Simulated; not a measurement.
# Screening length and gate capacitance of three-layer AA-stacked 1T-SnS₂ from the polarisability of one sheet

Three sheets of the layered semiconductor SnS₂ lie between two gate planes. Whoever designs such a device needs the charge the gates take up per volt, and would like to get it from one calculation on a single sheet instead of a new one for every stack. The first attempt below contains an error in the capacitance, which is found and corrected further on.

## From a sheet's dipole to a length

Two plates with charge densities +σ and −σ have the displacement D = σ everywhere between them. Without the sheets the field would be F₀ = D/ε₀, and the voltage over a gate distance d would be F₀d.

A sheet in this field acquires a dipole p along the normal in each cell of area A. This dipole layer lowers the voltage by p/(ε₀A). For small fields the response is linear, p = αF₀, so the voltage falls by F₀ℓ, with

ℓ = α/(ε₀A)

The screening length ℓ is the thickness of vacuum that this polarisation cancels. A slab of thickness h and permittivity ε has the voltage F₀h/ε across it instead of F₀h, and therefore

ℓ = h(1 − 1/ε)

For a single sheet h and ε are ambiguous separately, but ℓ needs no choice of thickness.

A uniformly polarised sheet makes no field outside itself. If the sheets keep their free-standing response, each one feels the same F₀ and their lengths add, as for capacitors in series:

V = F₀(d − Σℓ)

C/A = ε₀/(d − Σℓ)

The gates are taken as ideal charge planes and the stack as free of mobile carriers, which its band gap permits. Contact with a real metal would shift charge, and doping would add screening that α doesn't contain.

| quantity | symbol | value | unit | origin |
| --- | --- | --- | --- | --- |
| dipole of a cell per unit field along the normal, free 1T-SnS₂ monolayer, atoms held, small fields | α_a | 0.3076 | e Å²/V | computed [1] |
| area of its cell | A_a | 11.64 | Å² | computed [1] |
| distance between the outermost atomic planes of the stack | t | 14.59 | Å | computed [1] |
| area of the stack's cell | A_s | 11.65 | Å² | computed [1] |
| distance between the mid-planes of neighbouring sheets | d_12 | 5.816 | Å | computed [2] |
| gap of the stack along its band path | E_g | 1.461 | eV | computed [2] |
| distance from the outermost atoms to each gate's charge plane | g | 4 | Å | chosen condition |
| relative permittivity of SiO₂ in the definition of the equivalent oxide thickness | ε_ox | 3.9 | – | convention |

[1] Computed: unnamed code, plane-wave DFT, PBE-D3(BJ), built-in PAW; response to a field along the normal, atoms held.

[2] Computed: unnamed code, plane-wave DFT, PBE-D3(BJ), built-in PAW.

Constants: ε_0 = 8.8542×10⁻¹² F/m; e = 1.6022×10⁻¹⁹ C.

## The screening length

With lengths in Å and charge in units of e, the vacuum permittivity is

ε̃₀ = (ε₀/e) × 10⁻¹⁰ = (8.8542×10⁻¹²)/(1.6022×10⁻¹⁹) × 10⁻¹⁰ = 0.005526 e/(V Å)

where the factor 10⁻¹⁰ converts from metres to ångströms. For one sheet,

ℓₐ = αₐ/(ε̃₀Aₐ) = 0.3076/(0.005526 × 11.64) = 4.782 Å

and for three,

ℓ = 3ℓₐ = 3 × 4.782 = 14.35 Å

## A first capacitance

The sheets fill the space between the gates, so the span of the stack, t = 14.59 Å, is taken as the length from which ℓ is subtracted:

t − ℓ = 14.59 − 14.35 = 0.24 Å

C/A = (8.8542×10⁻¹²)/(0.24×10⁻¹⁰) × 100 = 36.89 µF/cm²

The factor 100 converts F/m² to µF/cm².

## The check that fails

This is the capacitance of two plates in vacuum 0.24 Å apart, although each gate stands 4 Å from the nearest atoms. A single sheet makes the fault plainer. Its outer sulphur planes are about 3 Å apart, less than its screening length of 4.782 Å, so the same procedure would give it a negative capacitance.

The screening length itself is sound: it is smaller than the layer spacing of 5.816 Å, as the slab formula requires when each layer is given its full share of the stack. The fault lies in the length from which it was subtracted. The voltage is counted from gate to gate, so the two gaps belong in it as capacitors in series. The outermost nuclei don't mark the edge of the dielectric either, because the screening charge reaches beyond them.

## The corrected capacitance

The distance between the gates is

d = t + 2g = 14.59 + 2 × 4 = 22.59 Å

and the vacuum-equivalent thickness is

d_v = d − ℓ = 22.59 − 14.35 = 8.240 Å

The capacitance becomes

C/A = ε₀/d_v = (8.8542×10⁻¹²)/(8.240×10⁻¹⁰) × 100 = 1.075 µF/cm²

The equivalent oxide thickness is that of an SiO₂ film with the same capacitance. With 10 Å to the nanometre,

EOT = ε_ox d_v = 3.9 × 8.240/10 = 3.21 nm

This is more than the actual distance between the gates, because the effective permittivity of the whole space is below that of SiO₂:

ε_eff = d/d_v = 22.59/8.240 = 2.74

The open gaps are responsible. Their combined 8 Å nearly equals d_v, so the capacitance depends strongly on the chosen gate position: moving each gate outward by 0.1 Å lowers it by about 2 %.

Two properties of the input affect the answer for a real device. The atoms were held, so the ionic response is missing; it would raise ℓ and the capacitance. The layer spacing limits this addition to about 1 Å per layer, a loose ceiling. In the other direction, PBE usually makes the electronic permittivity of a semiconductor too large, by roughly 10 %. With the layer spacing as h, the slab formula gives the layers a permittivity near 6 and turns this error into about 0.3 Å in the stack's ℓ, or some 4 % in the capacitance.

One variant remains to be tested. If each dipole is spread over the cell area of the stack instead of that of the free sheet,

ℓ′ = 3αₐ/(ε̃₀Aₛ) = 3 × 0.3076/(0.005526 × 11.65) = 14.33 Å

| step | symbol | value | unit |
| --- | --- | --- | --- |
| vacuum permittivity in e/(V Å) | ε~_0 | 0.005526 | e/(V Å) |
| screening length of the 1T-SnS₂ monolayer | ℓ_a | 4.782 | Å |
| screening length of the stack | ℓ | 14.35 | Å |
| distance between the gates | d | 22.59 | Å |
| vacuum-equivalent thickness | d_v | 8.240 | Å |
| capacitance per area | C/A | 1.075 | µF/cm² |
| equivalent oxide thickness | EOT | 3.21 | nm |
| effective permittivity of the space between the gates | ε_eff | 2.74 | – |
| the same with each dipole spread over the stack's own cell | ℓ' | 14.33 | Å |

## Against the whole stack in a field

The reference is a calculation at the same level, PBE-D3(BJ) with the atoms held, for the complete free stack in a uniform field. It tests the addition of the sheets, not the shared functional or the missing ionic part.

| quantity | this estimate | held against | unit | estimate less reference |
| --- | --- | --- | --- | --- |
| screening length; reference: the whole stack in a field, dipole per area over ε₀ times the field | 14.35 | 14.69 (a) | Å | −0.34 (−2.3 %) |
| screening length with the stack's cell area | 14.33 | 14.69 (a) | Å | −0.36 (−2.5 %) |
| capacitance per area; reference: the same gates with the stack's own screening length | 1.075 | 1.121 (a) | µF/cm² | −0.046 (−4.1 %) |

(a) Full calculation, as in [1].

The sum of the sheets falls short by 0.34 Å, or 2.3 %. In the capacitance the same 0.34 Å counts against a remainder of about 8 Å, and the shortfall grows to 4.1 %. This second comparison is no independent test, since its reference puts the stack's own ℓ into the same capacitor formula. It does answer the designer's question for these gate positions: the response of a single sheet, together with the geometry of the stack, gives the capacitance to about 4 % of what the response of the whole stack would give.

The change of cell area doesn't explain the miss: it moves the estimate by only 0.02 Å, and away from the reference. The likelier cause is the contact between the sheets. Where their orbitals overlap, charge can move across the van der Waals gap and enlarge the dipole, which a sum of isolated responses cannot include. This has the right sign and would have to supply about 0.17 Å at each of the two interfaces. The explanation is argued, not shown; repeating the stack calculation with the sheets pulled apart would test it, because the excess should then vanish. A numerical contribution also remains possible, since the response run warned of a rough exchange-correlation potential where the electron density is thin.

Wall times in the study that this comes from, which may hold more runs than are used here (PBE-D3(BJ), SnS2, k-mesh 18×18×1, cutoff 420 eV), on shared hosts:

| run | atoms | hardware | runs | wall time |
| --- | --- | --- | --- | --- |
| SCF, bands and DOS | 9 | 4 threads of Arm Neoverse V2 | 1 | 42 s |
| SCF and bands | 9 | 4 threads of Arm Neoverse V2 | 4 | 39 to 44 s each |
| SCF, bands and DOS | 3 | 2 threads of AMD EPYC 9R45 (Zen 5) | 1 | 3.8 s |
| SCF and bands | 3 | 2 threads of AMD EPYC 9R45 (Zen 5) | 2 | 4.1 s each |
